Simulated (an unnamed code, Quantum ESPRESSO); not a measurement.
# V(110), 5 layers: vacuum level and surface dipole, part 3 of 5

Wanted: work functions and the surface dipole of V(110), 5 layers at several levels, with their cost.

Quantum ESPRESSO 7.5; plane-wave DFT, PBE, GBRV ultrasoft pseudopotentials; cross-check by the unnamed code with PAW datasets.

So far. Step 6 (Valence density): The density integrates to 65.000 electrons, as the 65 of the input ask. Step 7 (Projected density of states): The atomic orbitals miss 0.9 % of the occupied states; for empty states the projections can miss much more.

### Step 8. SCF with pw.x: open boundaries by the effective screening medium

Open boundaries by another road: assume_isolated = 'esm' with bc1, the slab centred on z = 0.

Contents of esm.in:

```
&control
  prefix = 'esm'
  outdir = './out'
  pseudo_dir = './pseudo'
  calculation = 'scf'
  tprnfor = .true.
/
&system
  ibrav = 0
  nat = 5
  ntyp = 1
  ecutwfc = 40
  ecutrho = 200
  occupations = 'smearing'
  smearing = 'mv'
  degauss = 0.02
  assume_isolated = 'esm'
  esm_bc = 'bc1'
/
&electrons
  conv_thr = 1e-07
  mixing_beta = 0.4
  electron_maxstep = 120
  mixing_mode = 'local-TF'
/
ATOMIC_SPECIES
  V   50.9415  v_pbe_v1.4.uspp.F.UPF
CELL_PARAMETERS angstrom
  2.13546247918337 -1.51000000000000 0.00000000000000
  2.13546247918337 1.51000000000000 0.00000000000000
  0.00000000000000 0.00000000000000 24.54184991673349
ATOMIC_POSITIONS crystal
  V   0.000000000000 0.000000000000 -0.165409254500
  V   0.500000000000 0.500000000000 -0.085313204600
  V   0.000000000000 0.000000000000 -0.000000000000
  V   0.500000000000 0.500000000000 0.085313204600
  V   0.000000000000 0.000000000000 0.165409254500
K_POINTS automatic
  12 12 1 0 0 0
```

The run is started by

```bash
> OMP_NUM_THREADS=1 mpirun -n 4 pw.x -nk 4 -in esm.in > esm.out
```

The program printed:

```text
[banner, memory and clock lines left out]
Program PWSCF v.7.5 starts
[citation notice left out]

[...]
Message from routine setup:
[...]
bravais-lattice index     =            0
     lattice parameter (alat)  =       4.9424  a.u.
     unit-cell volume          =    1068.0775 (a.u.)^3
     number of atoms/cell      =            5
     number of atomic types    =            1
     number of electrons       =        65.00
     number of Kohn-Sham states=           40
     kinetic-energy cutoff     =      40.0000  Ry
     charge density cutoff     =     200.0000  Ry
     scf convergence threshold =      1.0E-07
     mixing beta               =       0.4000
     number of iterations used =            8  local-TF  mixing
     Exchange-correlation=  SLA  PW   PBX  PBC
                           (   1   4   3   4   0   0   0)

     Effective Screening Medium Method
     Boundary Conditions: Vacuum-Slab-Vacuum
     total charge in unit cell        =   0.0000
     grid points for fit at edges     =        4

[...]
PseudoPot. # 1 for V  read from file:
     ./pseudo/v_pbe_v1.4.uspp.F.UPF
     Pseudo is Ultrasoft + core correction, Zval = 13.0
     Generated by new atomic code, or converted to UPF format
     Using radial grid of  853 points,  6 beta functions with:
                l(1) =   0
                l(2) =   0
                l(3) =   1
                l(4) =   1
                l(5) =   2
                l(6) =   2
     Q(r) pseudized with  8 coefficients,  rinner =    1.100   1.100   1.100
                                                       1.100   1.100

     atomic species   valence    mass     pseudopotential
     V                13.00    50.94150     V ( 1.00)

      8 Sym. Ops., with inversion, found

[...]
number of k points=    43  Marzari-Vanderbilt smearing, width (Ry)=  0.0200
[...]
Dense  grid:    50951 G-vectors     FFT dimensions: (  24,  24, 216)

     Smooth grid:    36277 G-vectors     FFT dimensions: (  20,  20, 192)

     Check: negative core charge=   -0.000004

     Initial potential from superposition of free atoms

     starting charge      64.9939, renormalised to      65.0000

     negative rho (up, down):  6.210E-03 0.000E+00
     Starting wfcs are   50 randomized atomic wfcs

     Self-consistent Calculation

     iteration #  1     ecut=    40.00 Ry     beta= 0.40
     Davidson diagonalization with overlap
     ethr =  1.00E-02,  avg # of iterations =  2.4

     negative rho (up, down):  6.374E-03 0.000E+00

     total energy              =    -724.70245160 Ry
     estimated scf accuracy    <       6.18028860 Ry

     iteration #  2     ecut=    40.00 Ry     beta= 0.40
[...]
negative rho (up, down):  6.527E-03 0.000E+00

[...]
total energy              =    -724.94842237 Ry
     estimated scf accuracy    <       0.33170043 Ry

     iteration #  3     ecut=    40.00 Ry     beta= 0.40
[...]
c_bands:  1 eigenvalues not converged
[...]
negative rho (up, down):  6.438E-03 0.000E+00

[...]
total energy              =    -725.44500517 Ry
     estimated scf accuracy    <       1.17326193 Ry

     iteration #  4     ecut=    40.00 Ry     beta= 0.40
[...]
negative rho (up, down):  8.708E-03 0.000E+00

[...]
total energy              =    -725.18147049 Ry
     estimated scf accuracy    <       1.29081893 Ry

     iteration #  5     ecut=    40.00 Ry     beta= 0.40
[...]
negative rho (up, down):  1.049E-02 0.000E+00

[...]
total energy              =    -725.11911872 Ry
     estimated scf accuracy    <       1.13253083 Ry

     iteration #  6     ecut=    40.00 Ry     beta= 0.40
[...]
negative rho (up, down):  6.691E-03 0.000E+00

[...]
total energy              =    -725.15978582 Ry
     estimated scf accuracy    <       0.21355526 Ry

[...]
iteration # 27     ecut=    40.00 Ry     beta= 0.40
[...]
c_bands:  1 eigenvalues not converged
     c_bands:  1 eigenvalues not converged
     c_bands:  1 eigenvalues not converged
     c_bands:  1 eigenvalues not converged
[...]
negative rho (up, down):  8.810E-03 0.000E+00

[...]
total energy              =    -725.22870204 Ry
     estimated scf accuracy    <       0.00000850 Ry

     iteration # 28     ecut=    40.00 Ry     beta= 0.40
[...]
negative rho (up, down):  8.730E-03 0.000E+00

[...]
total energy              =    -725.22865140 Ry
     estimated scf accuracy    <       0.00000314 Ry

     iteration # 29     ecut=    40.00 Ry     beta= 0.40
[...]
negative rho (up, down):  8.736E-03 0.000E+00

[...]
total energy              =    -725.22863706 Ry
     estimated scf accuracy    <       0.00000088 Ry

     iteration # 30     ecut=    40.00 Ry     beta= 0.40
[...]
negative rho (up, down):  8.739E-03 0.000E+00

[...]
End of self-consistent calculation

          k = 0.0000 0.0000 0.0000 (  4497 PWs)   bands (ev):

   -68.5724 -68.5682 -68.4289 -68.3324 -68.2841 -42.7373 -42.6485 -42.3534
   -42.1641 -42.1521 -42.0049 -41.9919 -41.9622 -41.9622 -41.8499 -41.8328
   -41.8326 -41.8204 -41.7977 -41.7856 -11.0700 -10.2801  -9.1178  -8.2972
    -8.0173  -5.9568  -5.7861  -5.2263  -5.1037  -5.0522  -4.6787  -4.4439
    -4.3927  -4.3624  -4.3433  -3.9635  -3.7771  -3.0827  -2.8291  -2.7846

          k = 0.0510 0.0722 0.0000 (  4503 PWs)   bands (ev):

   -68.5641 -68.5603 -68.4218 -68.3281 -68.2813 -42.7209 -42.6420 -42.3714
   -42.1972 -42.1622 -42.0550 -41.9853 -41.9829 -41.9573 -41.8848 -41.8573
   -41.8476 -41.8223 -41.8082 -41.7948 -10.8668 -10.0858  -8.9331  -8.1150
    -7.8483  -5.9357  -5.7780  -5.2313  -5.1754  -5.1078  -4.6935  -4.5861
    -4.4916  -4.2806  -4.2773  -4.0556  -3.7619  -3.5555  -2.8771  -2.8750

[...]
the Fermi energy is    -4.7372 ev

!    total energy              =    -725.22862673 Ry
     estimated scf accuracy    <       0.00000008 Ry
     smearing contrib. (-TS)   =       0.00286749 Ry
     internal energy E=F+TS    =    -725.23149423 Ry

     The total energy is F=E-TS. E is the sum of the following terms:
     one-electron contribution =   14411.77024971 Ry
     hartree contribution      =   -7226.12361735 Ry
     xc contribution           =     -98.11779519 Ry
     ewald contribution        =   -7812.76033139 Ry

     convergence has been achieved in  30 iterations

     negative rho (up, down):  8.739E-03 0.000E+00

     Forces acting on atoms (cartesian axes, Ry/au):

     atom    1 type  1   force =     0.00000000    0.00000000   -0.00013920
     atom    2 type  1   force =     0.00000000    0.00000000   -0.00004935
     atom    3 type  1   force =     0.00000000    0.00000000    0.00000000
     atom    4 type  1   force =     0.00000000    0.00000000    0.00004935
     atom    5 type  1   force =     0.00000000    0.00000000    0.00013920

     Total force =     0.000209     Total SCF correction =     0.000696
     SCF correction compared to forces is large: reduce conv_thr to get better values

[...]
```

This step gave:

```
Fermi energy                                                   : -4.737 eV
vacuum line at the lower end of the cell, over the Fermi level : 4.737 eV
vacuum line at the upper end of the cell, over the Fermi level : 4.737 eV
```

Electrostatic potential energy of an electron; zero at the Fermi level. The potential energy, planar mean by z:

z (Å), potential energy, planar mean (eV) and a bar from the least value:
```
    -12.0        4.7 ##############################
    -11.5        4.7 ##############################
    -11.0        4.7 ##############################
    -10.5        4.7 ##############################
    -10.0        4.7 ##############################
     -9.5        4.7 ##############################
     -9.0        4.7 ##############################
     -8.5        4.7 ##############################
     -8.0        4.7 ##############################
     -7.5        4.7 ##############################
     -7.0        4.7 ##############################
     -6.5        4.5 ##############################
     -6.0        4.1 #############################
     -5.5        2.7 ############################
     -5.0       -1.1 #######################
     -4.5      -12.5 ##########
     -4.0      -20.5 
     -3.5       -8.9 ##############
     -3.0       -2.8 #####################
     -2.5      -13.1 #########
     -2.0      -20.0 #
     -1.5       -7.5 ###############
     -1.0       -1.5 #######################
     -0.5      -10.2 ############
      0.0      -20.6 
      0.5      -10.2 ############
      1.0       -1.5 #######################
      1.5       -7.5 ###############
      2.0      -20.0 #
      2.5      -13.1 #########
      3.0       -2.8 #####################
      3.5       -8.9 ##############
      4.0      -20.5 
      4.5      -12.5 ##########
      5.0       -1.1 #######################
      5.5        2.7 ############################
      6.0        4.1 #############################
      6.5        4.5 ##############################
      7.0        4.7 ##############################
      7.5        4.7 ##############################
      8.0        4.7 ##############################
      8.5        4.7 ##############################
      9.0        4.7 ##############################
      9.5        4.7 ##############################
     10.0        4.7 ##############################
     10.5        4.7 ##############################
     11.0        4.7 ##############################
     11.5        4.7 ##############################
     12.0        4.7 ##############################
```

The vacuum levels are read from the outermost 0.7 Å of the cell on either side.

The run needed 30 iterations to bring the estimated error under 1e-07 Ry.

The upper level is 4.737 eV against 4.736 eV from the periodic run.

### Step 9. Ground state: LDA, GBRV ultrasoft

Next, another level on the same atoms.

Level of this step: plane-wave DFT, LDA, GBRV ultrasoft pseudopotentials (Quantum ESPRESSO 7.5).

Contents of gbrv-lda.in:

```
&control
  prefix = 'gbrv-lda'
  outdir = './out'
  pseudo_dir = './pseudo'
  calculation = 'scf'
  tprnfor = .true.
/
&system
  ibrav = 0
  nat = 5
  ntyp = 1
  ecutwfc = 40
  ecutrho = 200
  occupations = 'smearing'
  smearing = 'mv'
  degauss = 0.02
/
&electrons
  conv_thr = 1e-07
  mixing_beta = 0.4
  electron_maxstep = 120
  mixing_mode = 'local-TF'
/
ATOMIC_SPECIES
  V   50.9415  v_lda_v1.4.uspp.F.UPF
CELL_PARAMETERS angstrom
  2.13546247918337 -1.51000000000000 0.00000000000000
  2.13546247918337 1.51000000000000 0.00000000000000
  0.00000000000000 0.00000000000000 24.54184991673349
ATOMIC_POSITIONS crystal
  V   0.000000000000 0.000000000000 0.334590745500
  V   0.500000000000 0.500000000000 0.414686795400
  V   0.000000000000 0.000000000000 0.500000000000
  V   0.500000000000 0.500000000000 0.585313204600
  V   0.000000000000 0.000000000000 0.665409254500
K_POINTS automatic
  12 12 1 0 0 0
```

The run is started by

```bash
> OMP_NUM_THREADS=1 mpirun -n 4 pw.x -nk 4 -in gbrv-lda.in > gbrv-lda.out
```

The program printed:

```text
[banner, memory and clock lines left out]
Program PWSCF v.7.5 starts
[citation notice left out]

[...]
Message from routine setup:
[...]
bravais-lattice index     =            0
     lattice parameter (alat)  =       4.9424  a.u.
     unit-cell volume          =    1068.0775 (a.u.)^3
     number of atoms/cell      =            5
     number of atomic types    =            1
     number of electrons       =        65.00
     number of Kohn-Sham states=           40
     kinetic-energy cutoff     =      40.0000  Ry
     charge density cutoff     =     200.0000  Ry
     scf convergence threshold =      1.0E-07
     mixing beta               =       0.4000
     number of iterations used =            8  local-TF  mixing
     Exchange-correlation=  SLA  PZ   NOGX NOGC
                           (   1   1   0   0   0   0   0)

[...]
PseudoPot. # 1 for V  read from file:
     ./pseudo/v_lda_v1.4.uspp.F.UPF
     Pseudo is Ultrasoft + core correction, Zval = 13.0
     Generated by new atomic code, or converted to UPF format
     Using radial grid of  853 points,  6 beta functions with:
                l(1) =   0
                l(2) =   0
                l(3) =   1
                l(4) =   1
                l(5) =   2
                l(6) =   2
     Q(r) pseudized with  8 coefficients,  rinner =    1.100   1.100   1.100
                                                       1.100   1.100

     atomic species   valence    mass     pseudopotential
     V                13.00    50.94150     V ( 1.00)

      8 Sym. Ops., with inversion, found

[...]
number of k points=    43  Marzari-Vanderbilt smearing, width (Ry)=  0.0200
[...]
Dense  grid:    50951 G-vectors     FFT dimensions: (  24,  24, 216)

     Smooth grid:    36277 G-vectors     FFT dimensions: (  20,  20, 192)

     Check: negative core charge=   -0.000004

     Initial potential from superposition of free atoms

     starting charge      64.9949, renormalised to      65.0000

     negative rho (up, down):  3.414E-03 0.000E+00
     Starting wfcs are   50 randomized atomic wfcs

     Self-consistent Calculation

     iteration #  1     ecut=    40.00 Ry     beta= 0.40
     Davidson diagonalization with overlap
     ethr =  1.00E-02,  avg # of iterations =  2.7

     negative rho (up, down):  4.073E-03 0.000E+00

     total energy              =    -725.19248016 Ry
     estimated scf accuracy    <       8.36077459 Ry

     iteration #  2     ecut=    40.00 Ry     beta= 0.40
[...]
negative rho (up, down):  4.616E-03 0.000E+00

[...]
total energy              =    -725.26176892 Ry
     estimated scf accuracy    <       0.70645294 Ry

     iteration #  3     ecut=    40.00 Ry     beta= 0.40
[...]
negative rho (up, down):  5.879E-03 0.000E+00

[...]
total energy              =    -725.14636312 Ry
     estimated scf accuracy    <       1.14035194 Ry

     iteration #  4     ecut=    40.00 Ry     beta= 0.40
[...]
negative rho (up, down):  5.527E-03 0.000E+00

[...]
total energy              =    -725.23666664 Ry
     estimated scf accuracy    <       0.39607531 Ry

     iteration #  5     ecut=    40.00 Ry     beta= 0.40
[...]
negative rho (up, down):  4.412E-03 0.000E+00

[...]
total energy              =    -725.22796013 Ry
     estimated scf accuracy    <       0.05234953 Ry

     iteration #  6     ecut=    40.00 Ry     beta= 0.40
[...]
negative rho (up, down):  4.618E-03 0.000E+00

[...]
total energy              =    -725.24254854 Ry
     estimated scf accuracy    <       0.73778829 Ry

[...]
iteration # 16     ecut=    40.00 Ry     beta= 0.40
[...]
negative rho (up, down):  5.719E-03 0.000E+00

[...]
total energy              =    -725.22638429 Ry
     estimated scf accuracy    <       0.00001481 Ry

     iteration # 17     ecut=    40.00 Ry     beta= 0.40
[...]
negative rho (up, down):  5.405E-03 0.000E+00

[...]
total energy              =    -725.22638631 Ry
     estimated scf accuracy    <       0.00000284 Ry

     iteration # 18     ecut=    40.00 Ry     beta= 0.40
[...]
negative rho (up, down):  5.342E-03 0.000E+00

[...]
total energy              =    -725.22638759 Ry
     estimated scf accuracy    <       0.00000076 Ry

     iteration # 19     ecut=    40.00 Ry     beta= 0.40
[...]
negative rho (up, down):  5.335E-03 0.000E+00

[...]
End of self-consistent calculation

          k = 0.0000 0.0000 0.0000 (  4497 PWs)   bands (ev):

   -58.9626 -58.9580 -58.8137 -58.7161 -58.6642 -33.4645 -33.3710 -33.0674
   -32.8794 -32.8672 -32.7152 -32.7010 -32.6649 -32.6649 -32.5583 -32.5369
   -32.5367 -32.5253 -32.5013 -32.4909  -2.0267  -1.2414  -0.0909   0.7067
     0.9648   3.0003   3.1719   3.7317   3.8759   3.9158   4.2779   4.5198
     4.5692   4.6072   4.6121   5.0073   5.2381   5.9511   6.1456   6.1650

          k = 0.0510 0.0722 0.0000 (  4503 PWs)   bands (ev):

   -58.9538 -58.9497 -58.8063 -58.7117 -58.6613 -33.4477 -33.3644 -33.0864
   -32.9133 -32.8770 -32.7652 -32.6889 -32.6864 -32.6669 -32.5927 -32.5622
   -32.5527 -32.5270 -32.5135 -32.4997  -1.8230  -1.0466   0.0944   0.8896
     1.1344   3.0232   3.1817   3.7281   3.8037   3.8588   4.2648   4.3797
     4.4723   4.6812   4.6873   4.9453   5.2077   5.4689   6.0756   6.0784

[...]
the Fermi energy is     4.2430 ev

!    total energy              =    -725.22638771 Ry
     estimated scf accuracy    <       0.00000003 Ry
     smearing contrib. (-TS)   =       0.00273425 Ry
     internal energy E=F+TS    =    -725.22912196 Ry

     The total energy is F=E-TS. E is the sum of the following terms:
     one-electron contribution =   -6416.08961710 Ry
     hartree contribution      =    3209.40553057 Ry
     xc contribution           =     -96.89979577 Ry
     ewald contribution        =    2578.35476034 Ry

     convergence has been achieved in  19 iterations

     negative rho (up, down):  5.335E-03 0.000E+00

     Forces acting on atoms (cartesian axes, Ry/au):

     atom    1 type  1   force =     0.00000000    0.00000000    0.02338222
     atom    2 type  1   force =     0.00000000    0.00000000   -0.00306608
     atom    3 type  1   force =     0.00000000    0.00000000    0.00000000
     atom    4 type  1   force =     0.00000000    0.00000000    0.00306608
     atom    5 type  1   force =     0.00000000    0.00000000   -0.02338222

     Total force =     0.033351     Total SCF correction =     0.000993

[...]
```

Numbers from this step:

```
free energy  : -9867.2077 eV
Fermi energy : 4.243 eV
```

### Step 10. Potential by pp.x

Contents of gbrv-lda.pot.in:

```
&inputpp
  prefix = 'gbrv-lda'
  outdir = './out'
  filplot = 'gbrv-lda.pot.dat'
  plot_num = 11
/
```

The run is started by

```bash
> OMP_NUM_THREADS=1 mpirun -n 4 pp.x -in gbrv-lda.pot.in > gbrv-lda.pot.out
```

Numbers from this step:

| Quantity | Value |
| --- | --- |
| work function of the upper face | 4.964 eV |
| slope of the potential above | 4.76e-4 eV/Å |
| upper vacuum line continued to the top atoms, over the Fermi level | 4.961 eV |
| work function of the lower face | 4.964 eV |
| slope of the potential below | -3.30e-4 eV/Å |
| lower vacuum line continued to the bottom atoms, over the Fermi level | 4.962 eV |

The upper face goes from 4.736 eV (PBE, GBRV) to 4.964 eV, a change of +0.228 eV.

(Continued in part 4 of 5.)

[Logs are printed without paths, hosts, clocks, repeated set-up lines and the standing remarks that a program may print on its own settings, such as how far it seeks lower states.]

[Hosts, paths, dates, database ids (printed as entryN), source tags and the programs' standing remarks are cut or masked in the printed files.]

[Maps of the electrostatic potential energy from the unnamed code leave out the sawtooth potential of an applied field or a dipole correction, so their vacuum need not be flat; planar profiles and work functions include it.]
